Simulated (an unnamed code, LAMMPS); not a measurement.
# A ladder of settings on glassy 85GeO2-7MgO-7K2O (mol %) (79 atoms), part 2 of 3

Aim: see how far forces, energy, pressure and gap of glassy 85GeO2-7MgO-7K2O (mol %) (79 atoms) move when the settings change, and what each change costs. A setting counts as converged where the r.m.s. difference of forces stays under 1 % of the r.m.s. force.

unnamed code; Kohn-Sham DFT, PBE, PAW (set soft_2), plane waves.

The cell: 23 Ge, 2 Mg, 4 K and 50 O. The quench rate of 20 K/ps is orders of magnitude faster than experiment. The network of bonds at the start is that of the classical potential that made the cell. Only the Γ point is sampled in the main run, in a cell whose shortest periodic width is 11 Å.

So far. Step 8 (K-mesh 2×2×2): Forces differ from the reference by 10 meV/Å r.m.s., 0.80 % of their size, within a tolerance of 1 %; the energy by -2.7 meV/atom and the gap by -0.0065 eV. It took 3.9 min and 9 cycles; the reference's time can't be set against it, since the two runs asked for unlike analyses. Step 9 (RPW86 exchange with PBE correlation+rVV10): Forces differ from the reference by 114 meV/Å r.m.s., 9.0 % of their size; the pressure by +0.96 GPa and the gap by -0.13 eV.

**10. Spin polarised**

Spin is switched on, but no starting moments are typed.

This step: Kohn-Sham DFT, PBE, PAW (set soft_2), plane waves (unnamed code).

input.yaml reads:

```yaml
crystal:
  lattice:
    - [10.83984, 0.0, 0.0]
    - [0.0, 10.83984, 0.0]
    - [0.0, 0.0, 10.83984]
  atoms:
    [... the 79 atom lines of step 3 ...]
kpoints:
  mp_grid: { grid: [1, 1, 1] }
hamiltonian:
  xc: pbe
scf:
  occupations: { method: fermi_dirac, width: 0.05 }
output:
  forces: true
  stress: true
  populations: true
  dos:
    method: { smearing: { sigma: 0.15 } }
    de: 0.1
    projected: { site_lists: { Ge: [Ge], K: [K], Mg: [Mg], O: [O] } }
  eigenvalues: true
magnetization:
  spin_polarized: true
```

Run with:

```bash
> dft run input.yaml --threads 4 --pin off --max-ram 8192MiB --backend cpu --events-out ev --progress --plain --runs-dir out
```

It took 49 s on 4 threads of Arm Neoverse V1, shared host; peak memory 2.7 GiB; 3 min of CPU time.

Forces differ from the reference by 0.02 meV/Å r.m.s., 0.0015 % of their size. It took 49 s and 15 cycles; the reference's time can't be set against it, since the two runs asked for unlike analyses. The run ended on the unpolarised solution; from a start without moments that doesn't show that none is preferred.

Read from the output:

```
free energy                                      : -137150.1424 eV
free energy per atom                             : -1736.0778 eV/atom
SCF cycles                                       : 15
pressure                                         : 6.165 GPa
r.m.s. force component                           : 1.269 eV/Å
longest force                                    : 5.988 eV/Å
Fermi energy                                     : 4.63 eV
gap (highest filled to lowest empty level) : 1.244 eV
spilling of the projection                       : 0.005286
```

Length of the force by element and coordination:

```
element  coordination  atoms  mean length of the force (eV/Å)  spread  least   most
     Ge           all     23                             2.48    1.07  0.687   5.99
     Ge             4     21                             2.50    1.08  0.687   5.99
     Ge             5      2                             2.25    1.03   1.22   3.29
      K           all      4                            0.340   0.136  0.127  0.499
     Mg           all      2                             1.16   0.272  0.888   1.43
     Mg             3      1                            0.888       0  0.888  0.888
     Mg             4      1                             1.43       0   1.43   1.43
      O           all     50                             1.90   0.781  0.643   4.41
      O             2     34                             1.85   0.819  0.643   4.41
      O             3     15                             1.98   0.702  0.962   3.45
      O             4      1                             2.32       0   2.32   2.32
```

Löwdin charges by element and coordination (they lack the spilled electrons, 0.045 e an atom on average):

```
element  coordination  atoms  mean charge (e)  spread   least    most
     Ge           all     23             1.61  0.0399    1.51    1.67
     Ge             4     21             1.61  0.0402    1.51    1.67
     Ge             5      2             1.58  0.0073    1.57    1.58
      K           all      4            0.871  0.0105   0.854   0.883
     Mg           all      2             1.64  0.0062    1.63    1.64
     Mg             3      1             1.64       0    1.64    1.64
     Mg             4      1             1.63       0    1.63    1.63
      O           all     50           -0.804  0.0745   -1.03  -0.739
      O             2     34           -0.779  0.0396  -0.980  -0.739
      O             3     15           -0.861   0.101   -1.03  -0.758
      O             4      1           -0.798       0  -0.798  -0.798
```

Density of states as counts of states in windows of 1 eV (from the Fermi level), total and the larger projections:

```
from (eV)  to (eV)  total up  total down   O p  Ge p  Ge s
      -10       -9       5.2         5.2   6.2   0.8   2.5
       -9       -8       6.5         6.5   8.2   1.5   2.2
       -8       -7       6.6         6.6   9.4   2.5   0.8
       -7       -6      13.8        13.8  20.4   6.2   0.3
       -6       -5       9.2         9.2  14.4   2.7   0.3
       -5       -4      20.5        20.5  34.5   3.6   0.4
       -4       -3      27.6        27.6  50.5   2.2   0.2
       -3       -2      32.6        32.6  62.3   1.2   0.1
       -2       -1      17.4        17.4  33.5   0.5   0.1
       -1        0       3.3         3.3   6.4   0.1   0.0
        0        1       1.0         1.0   0.2   0.2   0.8
        1        2       1.1         1.1   0.4   0.4   0.8
        2        3       3.2         3.2   1.2   1.1   2.4
        3        4       6.4         6.4   2.2   2.2   4.1
        4        5       7.2         7.2   2.4   3.5   3.4
```

Between -26 and -10 eV lie 344 more states.

The stored curve holds about 630 of the 678 electrons; the rest, give or take the few that broadening carries across the Fermi level, lie in deeper levels below its range.

The levels nearest the highest filled one (over half full), pooled over k-points and spins:

```
level less the highest filled one (eV)  occupation
                                -0.308           1
                                -0.308           1
                                -0.215           1
                                -0.215           1
                                     0           1
                                     0           1
                                  1.24           0
                                  1.24           0
                                  2.56           0
                                  2.56           0
                                  2.70           0
                                  2.70           0
```

**11. Functional revPBE**

This functional strengthens the gradient correction of exchange, which tends to weaken binding against PBE.

This step: Kohn-Sham DFT, revPBE, PAW (set soft_2), plane waves (unnamed code).

input.yaml, the sections that differ from step 10:

```yaml
hamiltonian:
  xc: revpbe
output:
  forces: true
  stress: true
  populations: true
  dos:
    method: { smearing: { sigma: 0.1 } }
    de: 0.1
    projected: { site_lists: { Ge: [Ge], K: [K], Mg: [Mg], O: [O] } }
  eigenvalues: true
# crystal, kpoints, scf: as in step 10
# magnetization: removed
```

Run time: 29 s. Hardware: 4 threads; peak memory 1.8 GiB.

Forces differ from the reference by 51 meV/Å r.m.s., 4.0 % of their size; the pressure by +2.2 GPa and the gap by +0.069 eV.

**12. With basis.ecutrho_ratio = 9 and scf.initial_density.chi_scale = 0.0**

Changed here: basis.ecutrho_ratio = 9 and scf.initial_density.chi_scale = 0.0.

This step: Kohn-Sham DFT, PBE, PAW (set soft_2), plane waves (unnamed code).

input.yaml, as its differences from that of step 11:

```diff
@@ -10,5 +10,6 @@
 hamiltonian:
-  xc: revpbe
+  xc: pbe
 scf:
   occupations: { method: fermi_dirac, width: 0.05 }
+  initial_density: { chi_scale: 0.0 }
 output:
@@ -22 +23,3 @@
   eigenvalues: true
+basis:
+  ecutrho_ratio: 9
```

Wall time 40 s (4 threads); peak memory 2.8 GiB; 2.5 min of CPU time.

Forces differ from the reference by 0.024 meV/Å r.m.s., 0.0019 % of their size, well within a tolerance of 1 %.

**13. The ladder side by side**

Differences are against the plane-wave reference (Kohn-Sham DFT, PBE, PAW (set soft_2), plane waves), whose r.m.s. force component is 1.27 eV/Å. Energies are set beside the reference only for runs with its functional, potentials and electron count. The program adds a Pulay correction for the finite basis to its stress, so pressure follows the cutoff otherwise than in a code without one. Times are for 4 threads of Arm Neoverse V1, shared host. The reference's time includes ELF and grids, which some other runs skip.

```
                                                            run  Δ force, r.m.s. (meV/Å)  share of r.m.s. force (%)  Δ energy (meV/atom)  Δ pressure (GPa)  Δ gap (eV)  cycles     time  host memory (GiB)
                                                      reference                        -                          -                    -                 -           -       9     29 s                1.8
                  charge +1 (smearing 0.025 eV, spin polarised)                      242                       19.1                    -                 -           -      32     98 s                2.9
                                                  cutoff 200 eV                      322                       25.4                 6738             0.361      -0.449      12     13 s               0.84
                                          support functions low                     5.07                      0.400                -7.57           -0.0833      2.0e-4      12  2.2 min                2.9
                                                  accuracy high                    0.018                     0.0014                    0                 0           0      12     32 s                2.0
                                                   k-mesh 2×2×2                     10.2                      0.801                -2.70            0.0166     -0.0065       9  3.9 min                6.0
                      rPW86 exchange with PBE correlation+rVV10                      114                       8.98                    -             0.963      -0.133      11     45 s                2.3
                                               spin polarised §                     0.02                     0.0015                    0                 0           0      15     49 s                2.7
                                              functional revPBE                     51.0                       4.02                    -              2.16      0.0689      10     29 s                1.8
basis.ecutrho_ratio = 9 and scf.initial_density.chi_scale = 0.0                    0.024                     0.0019              -0.0014                 0           0      13     40 s                2.8
```

§ No starting moments were typed, so this run doesn't test for magnetism.

**14. What the reference run shows**

With the settings judged, the reference run is read for its physics.

Length of the force by element:

```
element  coordination  atoms  mean length of the force (eV/Å)  spread  least   most
     Ge           all     23                             2.48    1.07  0.687   5.99
      K           all      4                            0.340   0.136  0.127  0.499
     Mg           all      2                             1.16   0.272  0.888   1.43
      O           all     50                             1.90   0.781  0.643   4.41
```

Löwdin charges by element (they lack the spilled electrons, 0.045 e an atom on average):

```
element  coordination  atoms  mean charge (e)  spread  least    most
     Ge           all     23             1.61  0.0399   1.51    1.67
      K           all      4            0.871  0.0105  0.854   0.883
     Mg           all      2             1.64  0.0062   1.63    1.64
      O           all     50           -0.804  0.0745  -1.03  -0.739
```

Density of states as counts of states in windows of 1 eV (from the Fermi level), total and the larger projections:

```
from (eV)  to (eV)  total   O p  Ge p  Ge s   K p
      -14      -13   23.9   0.1   0.1   0.0  23.6
      -13      -12    0.1   0.0   0.0   0.0   0.1
      -12      -11    5.7   3.2   0.2   1.9   0.0
      -11      -10    8.9   5.2   0.5   2.6   0.0
      -10       -9   10.3   6.2   0.8   2.5   0.0
       -9       -8   12.9   8.2   1.5   2.2   0.0
       -8       -7   13.2   9.4   2.5   0.8   0.0
       -7       -6   27.7  20.4   6.2   0.3   0.0
       -6       -5   18.5  14.4   2.7   0.3   0.0
       -5       -4   41.1  34.5   3.6   0.4   0.0
       -4       -3   55.1  50.5   2.2   0.2   0.0
       -3       -2   65.2  62.3   1.2   0.1   0.0
       -2       -1   34.8  33.5   0.5   0.1   0.0
       -1        0    6.7   6.4   0.1   0.0   0.0
        0        1    2.0   0.2   0.2   0.8   0.0
        1        2    2.2   0.4   0.4   0.8   0.0
        2        3    6.4   1.2   1.1   2.4   0.0
        3        4   12.8   2.2   2.2   4.1   0.0
        4        5   14.3   2.4   3.5   3.4   0.0
```

Between -26 and -14 eV lie 306 more states.

The stored curve holds about 630 of the 678 electrons; the rest, give or take the few that broadening carries across the Fermi level, lie in deeper levels below its range.

The levels nearest the highest filled one (over half full), pooled over k-points and spins:

```
level less the highest filled one (eV)  occupation
                                -0.509           2
                                -0.468           2
                                -0.341           2
                                -0.308           2
                                -0.215           2
                                     0           2
                                  1.24           0
                                  2.56           0
                                  2.70           0
                                  2.92           0
                                  3.43           0
                                  3.71           0
```

ELF in the ab plane at fractional z = 0.369, with atoms of Ge and Mg and O within 0.2 Å of it. It is the smooth field of the valence electrons, not physical close to the nuclei.

Ten even steps from '0' (0.00) to '9' (0.85), each cell a mean:
```
620012100366410010000000379988
420012102799963000000000258987
222345312799985100000000024442
125788831479985100000000000000
037955952234431000000000000000
027998841012110000000000000000
002687421134432100000000000000
022111123578875310000110000000
243410014789986310003554100000
243410002689863100026898510000
012246520255210000037999720000
014899972010121000016898610000
037986995100011343101465200000
026887974100137998610010000000
002567531000379879951000000000
332222223431168669961000000013
986311258984236888730001210037
988622487687211344200012321149
779731488687200121000012222248
899620379984211222000001210015
343100036641135665200001210012
100000000100157887510000122243
511111000000146887410000125788
732222100000012454200000158868
```
Columns run along a (10.8 Å), rows up along b (10.8 Å). Atoms in or near the plane, at fractional coordinates: Ge at (0.46, 0.22), Ge at (0.10, 0.94), Ge at (0.90, 0.15), Mg at (0.07, 0.62), O at (0.03, 0.24), O at (0.30, 0.24), O at (0.17, 0.46), O at (0.53, 0.36), O at (0.16, 0.80), O at (0.94, 0.00).

Valence density in the ab plane at fractional z = 0.369, with atoms of Ge and Mg and O within 0.2 Å of it. It is the smooth field of the valence electrons, not physical close to the nuclei.

Ten steps, logarithmic in the rise over the least value, from '0' (0 e/Å³) to '9' (25 e/Å³), each cell a mean:
```
347852000011100000000000013565
248962000133310000000000001232
124532101245420000000000000000
012455311234310000000000000000
002577533432100000000000000000
002465436752100000000000000000
001222225642110000000000000000
034210012334310000000000000000
389610001245421000000000000000
378610000123310000001222100000
023211100011110000001333100000
001345310000121000001222100000
001467521000011110000111000000
001356420000012332100000000000
001233210000024664200000000000
011244211110124665200000000000
333345323331123443100000000001
565322246653367421000000111113
665311136653499620000000123334
443100023432366420000000148963
111000001110123321000000159962
100000000000012321000000024432
211100000000011221000000012443
322321000000000100000000013665
```
Columns run along a (10.8 Å), rows up along b (10.8 Å). Atoms in or near the plane, at fractional coordinates: Ge at (0.46, 0.22), Ge at (0.10, 0.94), Ge at (0.90, 0.15), Mg at (0.07, 0.62), O at (0.03, 0.24), O at (0.30, 0.24), O at (0.17, 0.46), O at (0.53, 0.36), O at (0.16, 0.80), O at (0.94, 0.00).

Mean Löwdin charges: Ge +1.61, K +0.87, Mg +1.64, O -0.80 e (they miss 0.53 % of the electrons, so they add up to more than the cell's charge). The largest share in the top eV of filled states is O p (97 % of the projected weight), and in the lowest eV of empty states Ge s (41 % of the projected weight).

[end of part 2 of 3]

[Logs are printed without paths, hosts, clocks, repeated set-up lines and the standing remarks that a program may print on its own settings, such as how far it seeks lower states.]

[Hosts, paths, dates, database ids (printed as entryN), source tags and the programs' standing remarks are cut or masked in the printed files.]
